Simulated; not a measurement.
**Lattice dynamics of (ZnS)1(ZnSe)3 [0001] superlattice, started as wurtzite**

How does (ZnS)1(ZnSe)3 [0001] superlattice, started as wurtzite vibrate, and is this structure a minimum?

Main program and level: unnamed code; DFT LDA, scalar-relativistic, plane waves, PAW.

The structure was built from a prototype and need not be the compound's stable phase.

## (1) The structure

It takes space group P3m1 (No. 156, trigonal). Conventional cell: a = 3.955 Å, b = 3.955 Å, c = 12.955 Å, α = 90.00°, β = 90.00°, γ = 120.00°. Nearest to S lie 4 Zn at 2.42 to 2.43 Å. Nearest to Se lie 4 Zn at 2.42 to 2.43 Å. Se has 4 Zn at 2.42 to 2.43 Å nearest. Zn has 3 Se at 2.42 Å and 1 S at 2.43 Å nearest. Nearest to Zn lie 3 S at 2.42 Å and 1 Se at 2.43 Å. Farther neighbours and most contacts between anions are not listed.

## (2) Relaxation

The cell and atoms are relaxed, since residual forces and stress would shift the frequencies.

Contents of input.yaml:

```yaml
crystal:
  lattice:
    - [3.955, 0.0, 0.0]
    - [-1.9775, 3.42513, 0.0]
    - [0.0, 0.0, 12.955]
  atoms:
    - { symbol: S, position: [0.333333, 0.666667, 0.1875] }
    - { symbol: Se, position: [0.666667, 0.333333, 0.4375] }
    - { symbol: Se, position: [0.333333, 0.666667, 0.6875] }
    - { symbol: Se, position: [0.666667, 0.333333, 0.9375] }
    - { symbol: Zn, position: [0.333333, 0.666667, 0.0] }
    - { symbol: Zn, position: [0.666667, 0.333333, 0.25] }
    - { symbol: Zn, position: [0.333333, 0.666667, 0.5] }
    - { symbol: Zn, position: [0.666667, 0.333333, 0.75] }
kpoints:
  mp_grid: { grid: [9, 9, 2] }
hamiltonian:
  xc: lda
scf:
  occupations: { method: gaussian, width: 0.02 }
output:
  forces: true
  stress: true
  eigenvalues: true
  write_density: true
  write_potential: true
  elf: true
  volumetric_format: npy
relax:
  adjacent_minimum: "off"
  f_tol: 0.005
  max_steps: 80
  cell: { stress_tol: 0.05 }
```

Launch:

```bash
dft run input.yaml --threads 8 --pin off --max-ram 14336MiB --backend cpu --events-out ev --progress --plain --runs-dir out
```

Numbers of over 12 decimals in the logs are rounded to 6 here.

The log of the run:

```text
Warning: the atoms were moved onto the symmetric positions of the space group found under crystal.symmetry.tolerance 1.0e-5 (fractional; no operation is sought that the atoms, as they stand in a round, miss by more than twice it, and no atom is moved by as much as it), and the run uses the moved positions. Before a round's move an operation carried an atom to 3.96e-6 Å from where it should land, the largest such dist [...]
Engine: dft, x86_64-unknown-linux-gnu
Pseudopotentials: kind: paw
Pseudopotential: S, paw, valence charge 6, recommended cutoff 420 eV (normal), S.paw
Pseudopotential: Se, paw, valence charge 16, recommended cutoff 420 eV (normal), Se.paw
Pseudopotential: Zn, paw, valence charge 12, recommended cutoff 420 eV (normal), Zn.paw
Functional definition: SPW92
  exchange = slater_x
  correlation = pw_c
Crystal: 8 atoms, lattice volume = 175.493 Å³
Basis set: ecut = 420 eV, 3499 PW (Γ)
Bands: 62, of which v1, the nominal top of the filled ones, is band 51 counted from 1 (50 counted from 0)
Symmetry: 6 space group operations
Space group: P3m1 (ITA 156), of the structure as read, at distance tolerance 5.6e-5 Å
k-points: 24 of 162 (time reversal used)
Non-local potential: S, projectors of the file, l = 0: 2, l = 1: 2, l = 2: 2
Non-local potential: Se, projectors of the file, l = 0: 2, l = 1: 2, l = 2: 3, l = 3: 1
Non-local potential: Zn, projectors of the file, l = 0: 2, l = 1: 2, l = 2: 3, l = 3: 1
PAW form: soft (Blöchl's): semilocal exchange-correlation on the pseudo side does not see the compensation charge
PAW frozen core: S, regenerated for the run's functional, and the local potential with it (the file was generated under x = pbe(κ = 0.804, μ = 0.219515), c = pbe(β = 0.066725))
PAW frozen core: Se, regenerated for the run's functional, and the local potential with it (the file was generated under x = pbe(κ = 0.804, μ = 0.219515), c = pbe(β = 0.066725))
PAW frozen core: Zn, regenerated for the run's functional, and the local potential with it (the file was generated under x = pbe(κ = 0.804, μ = 0.219515), c = pbe(β = 0.066725))
PAW one-centre angular grid: S, 110 points (default); XC on 64 Gauss nodes
PAW one-centre angular grid: Se, 590 points (default); XC on 64 Gauss nodes
PAW one-centre angular grid: Zn, 590 points (default); XC on 64 Gauss nodes
Initial density: superposition of atomic densities (neutral atoms: chi_scale 0, normalization atom), corrected by the library's trained network
Initial wavefunctions: pseudopotential atomic-orbital guess
Functional: x = slater, c = lda
SCF iter   1: F=—  HF=-30009.733170 eV  |F-HF|=—  |Δ(HF+E_count)|=         —  Δρ=5.84e-3  dr2=4.79e-2  ethr=1.77e-3  ⟨swp⟩=6.8  Hψ=6193  notcnv=0  defer=3
preconditioner: auto → Resta (q_TF=auto, 2.492 Å⁻¹)  ε∞=5.7  [insulator: Δε(μ)=1.241 eV  Ē_g=10.951 eV  σ=0.020 eV  W_gap=1.00  n_scr=52 (ndim 8)  ℏωp=23.8 eV  f_vac=0.091  D(μ)=0.00/eV (n_scr^D=0)  ε∞_Penn≈5.7]
SCF iter   2: F=—  HF=-30009.720936 eV  |F-HF|=—  |Δ(HF+E_count)|=   1.22e-2  Δρ=2.62e-3  dr2=1.19e-2  ethr=4.70e-5  ⟨swp⟩=2.0  Hψ=2618  notcnv=0  defer=139
SCF iter   3: F=—  HF=-30009.719036 eV  |F-HF|=—  |Δ(HF+E_count)|=   1.90e-3  Δρ=1.86e-3  dr2=2.98e-3  ethr=1.17e-5  ⟨swp⟩=2.0  Hψ=2258  notcnv=0  defer=139
SCF iter   4: F=—  HF=-30009.717716 eV  |F-HF|=—  |Δ(HF+E_count)|=   1.32e-3  Δρ=3.98e-4  dr2=2.35e-4  ethr=2.92e-6  ⟨swp⟩=2.0  Hψ=2181  notcnv=0  defer=139
SCF iter   5: F=—  HF=-30009.717713 eV  |F-HF|=—  |Δ(HF+E_count)|=   3.40e-6  Δρ=8.53e-5  dr2=1.95e-5  ethr=2.30e-7  ⟨swp⟩=2.0  Hψ=2445  notcnv=0  defer=139
SCF iter   6: F=—  HF=-30009.717727 eV  |F-HF|=—  |Δ(HF+E_count)|=   1.44e-5  Δρ=5.65e-5  dr2=5.50e-6  ethr=1.91e-8  ⟨swp⟩=2.0  Hψ=2573  notcnv=0  defer=139
SCF iter   7: F=—  HF=-30009.717723 eV  |F-HF|=—  |Δ(HF+E_count)|=   4.56e-6  Δρ=2.05e-5  dr2=8.57e-7  ethr=5.40e-9  ⟨swp⟩=2.0  Hψ=2573  notcnv=0  defer=139
SCF iter   8: F=—  HF=-30009.717723 eV  |F-HF|=—  |Δ(HF+E_count)|=   8.08e-8  Δρ=1.76e-5  dr2=3.75e-7  ethr=8.40e-10  ⟨swp⟩=2.0  Hψ=2573  notcnv=0  defer=139
SCF iter   9: F=-30009.717723 eV  HF=-30009.717723 eV  |F-HF|=4.49e-9  |Δ(HF+E_count)|=   2.06e-7  Δρ=4.62e-6  dr2=3.01e-8  ethr=9.80e-11  ⟨swp⟩=11.7  Hψ=11782  notcnv=0
SCF 1 converged in 9 iterations: F = -30009.717723 eV  dr2 = 3.01e-8
  greatest PAW one-centre occupation: 1.000 electrons in one spin orbital (limit 2), on the Se atom at site 2 (counted from 0), in its partial waves of l = 2
relax step   1: F+E_penalty+E_count = -30009.71772250 eV  Δ(F+E_penalty+E_count) = +0.000e0 eV  max|allowed force component| = 5.608e-1 eV/Å  Δτ_max = 0.0000 Å  P = -3.311 GPa  Ω = 175.493 Å³  (9 SCF iters, dr2 threshold 1.00e-7 eV, accepted)
Crystal: 8 atoms, lattice volume = 168.973 Å³
Basis set: ecut = 420 eV, 3343 PW (Γ)
Initial density: handed on by an earlier stage of this run
Initial wavefunctions: those handed on with the density
iter 1 solved again at ethr=5.06e-5 eV; its pass at ethr=3.10e-3 eV (dr2=5.16e-2 eV) is discarded
SCF iter   1: F=—  HF=-30009.887414 eV  |F-HF|=—  |Δ(HF+E_count)|=         —  Δρ=6.36e-3  dr2=5.23e-2  ethr=5.06e-5  ⟨swp⟩=2.7  Hψ=6617  notcnv=0
preconditioner: auto → Resta (q_TF=auto, 2.508 Å⁻¹)  ε∞=5.7  [insulator: Δε(μ)=1.378 eV  Ē_g=11.157 eV  σ=0.020 eV  W_gap=1.00  n_scr=52 (ndim 8)  ℏωp=24.2 eV  f_vac=0.069  D(μ)=0.00/eV (n_scr^D=0)  ε∞_Penn≈5.7]
SCF iter   2: F=—  HF=-30009.872547 eV  |F-HF|=—  |Δ(HF+E_count)|=   1.49e-2  Δρ=3.12e-3  dr2=1.10e-2  ethr=5.06e-5  ⟨swp⟩=3.8  Hψ=2438  notcnv=0
SCF iter   3: F=—  HF=-30009.869406 eV  |F-HF|=—  |Δ(HF+E_count)|=   3.14e-3  Δρ=8.34e-4  dr2=1.25e-3  ethr=1.08e-5  ⟨swp⟩=2.7  Hψ=2757  notcnv=0
SCF iter   4: F=—  HF=-30009.869018 eV  |F-HF|=—  |Δ(HF+E_count)|=   3.88e-4  Δρ=4.64e-4  dr2=4.32e-4  ethr=1.22e-6  ⟨swp⟩=2.0  Hψ=2457  notcnv=0
SCF iter   5: F=—  HF=-30009.868908 eV  |F-HF|=—  |Δ(HF+E_count)|=   1.10e-4  Δρ=1.60e-4  dr2=8.11e-5  ethr=4.23e-7  ⟨swp⟩=2.0  Hψ=2011  notcnv=0
SCF iter   6: F=—  HF=-30009.868890 eV  |F-HF|=—  |Δ(HF+E_count)|=   1.81e-5  Δρ=4.40e-5  dr2=6.65e-6  ethr=7.95e-8  ⟨swp⟩=2.0  Hψ=2600  notcnv=0
SCF iter   7: F=-30009.868887 eV  HF=-30009.868888 eV  |F-HF|=5.01e-7  |Δ(HF+E_count)|=   1.99e-6  Δρ=1.95e-5  dr2=7.84e-7  ethr=7.84e-10  ⟨swp⟩=9.4  Hψ=11836  notcnv=0
SCF 2 converged in 7 iterations: F = -30009.868887 eV  dr2 = 7.84e-7
  greatest PAW one-centre occupation: 1.000 electrons in one spin orbital (limit 2), on the Se atom at site 3 (counted from 0), in its partial waves of l = 2
relax step   2: F+E_penalty+E_count = -30009.86888709 eV  Δ(F+E_penalty+E_count) = -1.512e-1 eV  max|allowed force component| = 2.887e-1 eV/Å  Δτ_max = 0.0745 Å  P = -1.030 GPa  Ω = 168.973 Å³  energy of the carried Pulay correction = +1.771e-3 eV  (7 SCF iters, dr2 threshold 8.00e-7 eV, accepted)
Crystal: 8 atoms, lattice volume = 166.033 Å³
Basis set: ecut = 420 eV, 3283 PW (Γ)
iter 1 solved again at ethr=7.90e-6 eV; its pass at ethr=3.10e-3 eV (dr2=8.05e-3 eV) is discarded
SCF iter   1: F=—  HF=-30009.887710 eV  |F-HF|=—  |Δ(HF+E_count)|=         —  Δρ=2.33e-3  dr2=8.16e-3  ethr=7.90e-6  ⟨swp⟩=2.5  Hψ=6545  notcnv=0
preconditioner: auto → Resta (q_TF=auto, 2.516 Å⁻¹)  ε∞=5.7  [insulator: Δε(μ)=1.377 eV  Ē_g=11.220 eV  σ=0.020 eV  W_gap=1.00  n_scr=52 (ndim 8)  ℏωp=24.5 eV  f_vac=0.066  D(μ)=0.00/eV (n_scr^D=0)  ε∞_Penn≈5.7]
SCF iter   2: F=—  HF=-30009.885454 eV  |F-HF|=—  |Δ(HF+E_count)|=   2.26e-3  Δρ=1.15e-3  dr2=1.78e-3  ethr=7.90e-6  ⟨swp⟩=2.4  Hψ=2081  notcnv=0
SCF iter   3: F=—  HF=-30009.884927 eV  |F-HF|=—  |Δ(HF+E_count)|=   5.27e-4  Δρ=2.67e-4  dr2=1.74e-4  ethr=1.75e-6  ⟨swp⟩=2.2  Hψ=2520  notcnv=0
SCF iter   4: F=—  HF=-30009.884895 eV  |F-HF|=—  |Δ(HF+E_count)|=   3.22e-5  Δρ=2.07e-4  dr2=7.57e-5  ethr=1.71e-7  ⟨swp⟩=2.0  Hψ=2256  notcnv=0
SCF iter   5: F=—  HF=-30009.884864 eV  |F-HF|=—  |Δ(HF+E_count)|=   3.07e-5  Δρ=3.62e-5  dr2=5.80e-6  ethr=7.42e-8  ⟨swp⟩=2.0  Hψ=2240  notcnv=0
SCF iter   6: F=-30009.884863 eV  HF=-30009.884864 eV  |F-HF|=4.53e-7  |Δ(HF+E_count)|=   1.57e-7  Δρ=1.44e-5  dr2=6.86e-7  ethr=7.84e-10  ⟨swp⟩=8.4  Hψ=11524  notcnv=0
SCF 3 converged in 6 iterations: F = -30009.884863 eV  dr2 = 6.86e-7
relax step   3: F+E_penalty+E_count = -30009.88486335 eV  Δ(F+E_penalty+E_count) = -1.598e-2 eV  max|allowed force component| = 4.836e-2 eV/Å  Δτ_max = 0.0353 Å  P = +0.212 GPa  Ω = 166.033 Å³  energy of the carried Pulay correction = +2.592e-3 eV  (6 SCF iters, dr2 threshold 8.00e-7 eV, accepted)
[...]
relax step   4: F+E_penalty+E_count = -30009.88522368 eV  Δ(F+E_penalty+E_count) = -3.603e-4 eV  max|allowed force component| = 9.619e-3 eV/Å  Δτ_max = 0.0049 Å  P = +0.009 GPa  Ω = 166.470 Å³  energy of the carried Pulay correction = +2.470e-3 eV  (6 SCF iters, dr2 threshold 1.46e-7 eV, accepted)
[...]
relax step   5: F+E_penalty+E_count = -30009.88522758 eV  Δ(F+E_penalty+E_count) = -3.900e-6 eV  max|allowed force component| = 1.563e-3 eV/Å  Δτ_max = 0.0010 Å  P = -0.001 GPa  Ω = 166.494 Å³  energy of the carried Pulay correction = +2.463e-3 eV  (6 SCF iters, dr2 threshold 5.78e-9 eV, accepted)
Initial wavefunctions: pseudopotential atomic-orbital guess (no wavefunctions were taken with the density)
iter 1 solved again at ethr=9.50e-8 eV; its pass at ethr=3.10e-3 eV (dr2=9.69e-5 eV) is discarded
SCF iter   1: F=—  HF=-30009.882778 eV  |F-HF|=—  |Δ(HF+E_count)|=         —  Δρ=5.97e-5  dr2=1.15e-6  ethr=9.50e-8  ⟨swp⟩=3.0  Hψ=10821  notcnv=0
preconditioner: auto → Resta (q_TF=auto, 2.514 Å⁻¹)  ε∞=5.8  [insulator: Δε(μ)=1.357 eV  Ē_g=11.200 eV  σ=0.020 eV  W_gap=1.00  n_scr=52 (ndim 8)  ℏωp=24.4 eV  f_vac=0.069  D(μ)=0.00/eV (n_scr^D=0)  ε∞_Penn≈5.8]
SCF iter   2: F=—  HF=-30009.882776 eV  |F-HF|=—  |Δ(HF+E_count)|=   1.89e-6  Δρ=6.36e-5  dr2=2.99e-6  ethr=1.13e-9  ⟨swp⟩=2.0  Hψ=2712  notcnv=0
SCF iter   3: F=—  HF=-30009.882776 eV  |F-HF|=—  |Δ(HF+E_count)|=   1.81e-7  Δρ=1.45e-5  dr2=9.99e-8  ethr=1.13e-9  ⟨swp⟩=2.0  Hψ=2256  notcnv=0
SCF iter   4: F=—  HF=-30009.882776 eV  |F-HF|=—  |Δ(HF+E_count)|=   2.29e-7  Δρ=3.07e-6  dr2=1.55e-8  ethr=9.79e-11  ⟨swp⟩=2.1  Hψ=2392  notcnv=0
SCF iter   5: F=—  HF=-30009.882776 eV  |F-HF|=—  |Δ(HF+E_count)|=   2.94e-9  Δρ=1.60e-6  dr2=1.46e-9  ethr=1.52e-11  ⟨swp⟩=2.0  Hψ=2712  notcnv=0
SCF iter   6: F=—  HF=-30009.882776 eV  |F-HF|=—  |Δ(HF+E_count)|=   4.77e-9  Δρ=3.98e-7  dr2=1.34e-10  ethr=1.43e-12  ⟨swp⟩=2.0  Hψ=2712  notcnv=0
SCF iter   7: F=—  HF=-30009.882776 eV  |F-HF|=—  |Δ(HF+E_count)|=  8.37e-11  Δρ=3.01e-7  dr2=8.94e-11  ethr=1.00e-12  ⟨swp⟩=6.4  Hψ=7819  notcnv=0
SCF iter   8: F=-30009.882776 eV  HF=-30009.882776 eV  |F-HF|=1.09e-11  |Δ(HF+E_count)|=  6.18e-11  Δρ=5.22e-8  dr2=5.76e-12  ethr=1.00e-12  ⟨swp⟩=6.0  Hψ=7550  notcnv=0
SCF 6 converged in 8 iterations: F = -30009.882776 eV  dr2 = 5.76e-12
relax step   6: F+E_penalty+E_count = -30009.88277580 eV  Δ(F+E_penalty+E_count) = +2.452e-3 eV  max|allowed force component| = 1.556e-3 eV/Å  Δτ_max = 0.0000 Å  P = -0.001 GPa  Ω = 166.494 Å³  stress off target by 3.31e-3 GPa  SCF on the basis re-selected at this cell (its energy is not comparable with the rows above)  (8 SCF iters)
basis re-selected at this cell: Δ(F+E_penalty+E_count) = +2.452e-3 eV, ΔP = -0.000 GPa vs the last step (what re-selecting the basis moved, of the pressure what is left beyond the Pulay correction that the steps carried, after the strain that the cell walked since its last selection, with what the two solves' SCF thresholds leave and, on support functions, any second-order correction that the steps lacked; it is no m [...]
SCF converged after 8 iterations
Free energy (F): -30009.882776 eV
Harris-Foulkes:  -30009.882776 eV  (|F-HF|=1.09e-11)
Internal energy: -30009.882776 eV  (E = F + TS)
E sigma→0 (E₀):  -30009.882776 eV
Fermi energy:    7.822082 eV
--- Per-component energies (eV) ---
  E_band       = -1124.185786
  E_kinetic    = 996.627036
  E_local      = -15685.021392  (includes V_loc(G=0)·N_el)
  E_nonlocal   = 728.075092
  E_hartree    = 7195.906386
  E_xc         = -951.915173
  E_vxc        = -600.943044  (∫ρ·V_xc dr)
  E_paw        = -13073.533055  (= ΣΔE_a)
  E_vpaw       = -954.733190  (= ΣTr[D̂ρ^β])
  E_aug_tail   = -0.003214  (compensation charges beyond the density's cutoff)
  E_ewald      = -9233.052305
  E_core_change = 13.033850  (= ΣΔE_core)
  E_smearing   = -0.000000  (= −TS)
  E_closure    = -0.000000  (closes the sum)
  Σ components = -30009.882776   (vs F -30009.882776, Δ=0.00e0)
--- Forces (eV/Å), atoms counted from 1 ---
  atom   1  S      0.00000000    -0.00000000    -0.00028658
  atom   2  Se    -0.00000000     0.00000000    -0.00004400
  atom   3  Se     0.00000000    -0.00000000    -0.00094317
  atom   4  Se     0.00000000     0.00000000    -0.00156533
  atom   5  Zn     0.00000000    -0.00000000     0.00137061
  atom   6  Zn     0.00000000     0.00000000    -0.00006047
  atom   7  Zn     0.00000000    -0.00000000     0.00061512
  atom   8  Zn     0.00000000     0.00000000     0.00083882
  max |Σ_I F_I| component: 7.50e-5 eV/Å
--- Stress (GPa, compression-positive) ---
       -0.000367      -0.000000       0.000000
        0.000000      -0.000367       0.000000
        0.000000       0.000000      -0.003308
  P = ⅓ Tr σ = -0.0013 GPa (-0.013 kbar)
--- Band table (eV; the first three rows and the last of 24) ---
  k-point 0: bands = [... 47 lower, 6.7177, 6.9028, 7.1434, 7.1434, 8.5005, 9.4158, 9.9459, 10.1226, ... 7 higher]
  k-point 1: bands = [... 47 lower, 6.8686, 6.8686, 7.0719, 7.0719, 9.2735, 9.6561, 9.7627, 9.8024, ... 7 higher]
  k-point 2: bands = [... 47 lower, 6.2901, 6.5346, 6.7901, 7.0158, 9.2888, 10.0779, 10.5979, 10.7705, ... 7 higher]
  k-point 23: bands = [... 47 lower, 4.8012, 5.0370, 5.0672, 5.1135, 11.2662, 11.3933, 11.5930, 11.6827, ... 7 higher]
--- Relaxed structure (5 steps of the walk, 5 accepted, 1 SCFs on fresh bases) ---
  F+E_penalty+E_count = -30009.88277580 eV   max|allowed force component| = 1.556e-3 eV/Å   (the final SCF, on the basis selected at the relaxed cell)
  cell:  # Å, volume = 166.4936 Å³
    - [3.880568, 0.0, 0]
    - [-1.940284, 3.360671, 0]
    - [0, 0, 12.766628]
  atoms:
    - { symbol: S, position: [0.333333, 0.666667, 0.188350] }
    - { symbol: Se, position: [0.666667, 0.333333, 0.431840] }
    - { symbol: Se, position: [0.333333, 0.666667, 0.686741] }
    - { symbol: Se, position: [0.666667, 0.333333, 0.941561] }
    - { symbol: Zn, position: [0.333333, 0.666667, 0.00838203] }
    - { symbol: Zn, position: [0.666667, 0.333333, 0.242288] }
    - { symbol: Zn, position: [0.333333, 0.666667, 0.497986] }
    - { symbol: Zn, position: [0.666667, 0.333333, 0.752852] }
```

It took 12 s on 8 threads of Intel Xeon 6975P-C (Granite Rapids), shared host; peak memory 0.95 GiB.

Relaxation path:

```
step  energy less that of the first step (eV)  largest force component (eV/Å)  pressure (GPa)  volume (Å³)
   1                                   0.0000                          0.5608           -3.31       175.49
   2                                  -0.1512                          0.2887           -1.03       168.97
   3                                  -0.1671                          0.0484            0.21       166.03
   4                                  -0.1675                          0.0096            0.01       166.47
   5                                  -0.1675                          0.0016            0.00       166.49
  6*                                  -0.1651                          0.0016            0.00       166.49
```

Relaxation steps marked * repeat the geometry before them on a plane-wave basis chosen anew for their cell, so energy and pressure can jump there.

The run keeps the 6 symmetry operations that it works with, so distortions that break them were not tested.

```
conventional cell, symmetrised  before   after  change
                         a (Å)   3.955   3.881  -1.9 %
                         b (Å)   3.955   3.881  -1.9 %
                         c (Å)  12.955  12.767  -1.5 %
              volume (Å³/atom)   21.94   20.81  -5.1 %
```

The atoms that moved most (Å, as changes of fractional coordinates times the final cell):

```
atom     dx     dy      dz  length
 Zn5  0.000  0.000   0.107   0.107
 Zn6  0.000  0.000  -0.098   0.098
 Se2  0.000  0.000  -0.072   0.072
 Se4  0.000  0.000   0.052   0.052
 Zn8  0.000  0.000   0.036   0.036
 Zn7  0.000  0.000  -0.026   0.026
  S1  0.000  0.000   0.011   0.011
 Se3  0.000  0.000  -0.010   0.010
```

Final coordinates:

```cif
data_structure
_symmetry_space_group_name_H-M 'P 1'
_symmetry_Int_Tables_number 1
_cell_length_a 3.8806
_cell_length_b 3.8806
_cell_length_c 12.7666
_cell_angle_alpha 90.000
_cell_angle_beta 90.000
_cell_angle_gamma 120.000
_cell_volume 166.49
loop_
_atom_site_label
_atom_site_type_symbol
_atom_site_fract_x
_atom_site_fract_y
_atom_site_fract_z
_atom_site_occupancy
S1 S 0.33333 0.66667 0.18835 1
Se2 Se 0.66667 0.33333 0.43184 1
Se3 Se 0.33333 0.66667 0.68674 1
Se4 Se 0.66667 0.33333 0.94156 1
Zn5 Zn 0.33333 0.66667 0.00838 1
Zn6 Zn 0.66667 0.33333 0.24229 1
Zn7 Zn 0.33333 0.66667 0.49799 1
Zn8 Zn 0.66667 0.33333 0.75285 1
```

This step gave:

```yaml
pressure: -0.001348 GPa
gap_on_the_k_mesh: 1.357 eV
volume_per_atom: 20.81 Å³
direct_gap_on_mesh: 1.357 eV
```

ELF in the ac plane at fractional y = 0.667, with atoms of S and Se and Zn within 0.2 Å of it. It is the smooth field of the valence electrons, not physical close to the nuclei.

Ten even steps from '_' (0.00) to '@' (0.85), each cell a mean:
```
++--::..____..::--++########
**==::::::::::::==**########
==::............::==++******
..________________..::----::
..::::--------::::..........
--++##%%%%%%%%##**--::::::::
**%%@@##**++##@@%%**--::::--
##%%%%**::::++%%%%##==::::--
++##%%%%%%%%%%%%%%++::....::
::==****####****==::________
..::::::....::::::..........
::::..________..::::--====--
==::..________..::++**######
**==::::::::::::==**########
++--::........::--++**####**
::..____________..::--====--
....::::----::::............
--++##%%%%%%%%##++--::......
++@@@@%%++++%%@@@@++::....::
##@@@@**....++@@@@**--....--
++##@@@@@@@@@@@@##++::____..
..--++++****++==--..________
..::::........::::..........
--::..________..::--==++++==
```
Columns run along a (3.9 Å), rows up along c (12.8 Å). Atoms in or near the plane, at fractional coordinates: S at (0.33, 0.19), Se at (0.33, 0.69), Zn at (0.33, 0.01), Zn at (0.33, 0.50).

Valence density in the ac plane at fractional y = 0.667, with atoms of S and Se and Zn within 0.2 Å of it. It is the smooth field of the valence electrons, not physical close to the nuclei.

Ten steps, logarithmic in the rise over the least value, from '0' (0 e/Å³) to '9' (26 e/Å³), each cell a mean:
```
11246652111111
11111111111111
00000000000110
00000000000000
00000000000000
11122221110000
12367763211001
12479974210000
01245542100000
00122221000000
00134431000000
11369973110000
11368863111111
11122221111111
00000000001111
00000000000000
00000000000000
01122221100000
12333333211001
12332233210000
01233332100000
00122221000000
01245542100000
11379973110000
```
Columns run along a (3.9 Å), rows up along c (12.8 Å). Atoms in or near the plane, at fractional coordinates: S at (0.33, 0.19), Se at (0.33, 0.69), Zn at (0.33, 0.01), Zn at (0.33, 0.50).

[end of part 1 of 3]

[Logs are printed without paths, hosts, clocks, repeated set-up lines and the standing remarks that a program may print on its own settings, such as how far it seeks lower states.]

[Hosts, paths, dates, database ids (printed as entryN), source tags and the programs' standing remarks are cut or masked in the printed files.]
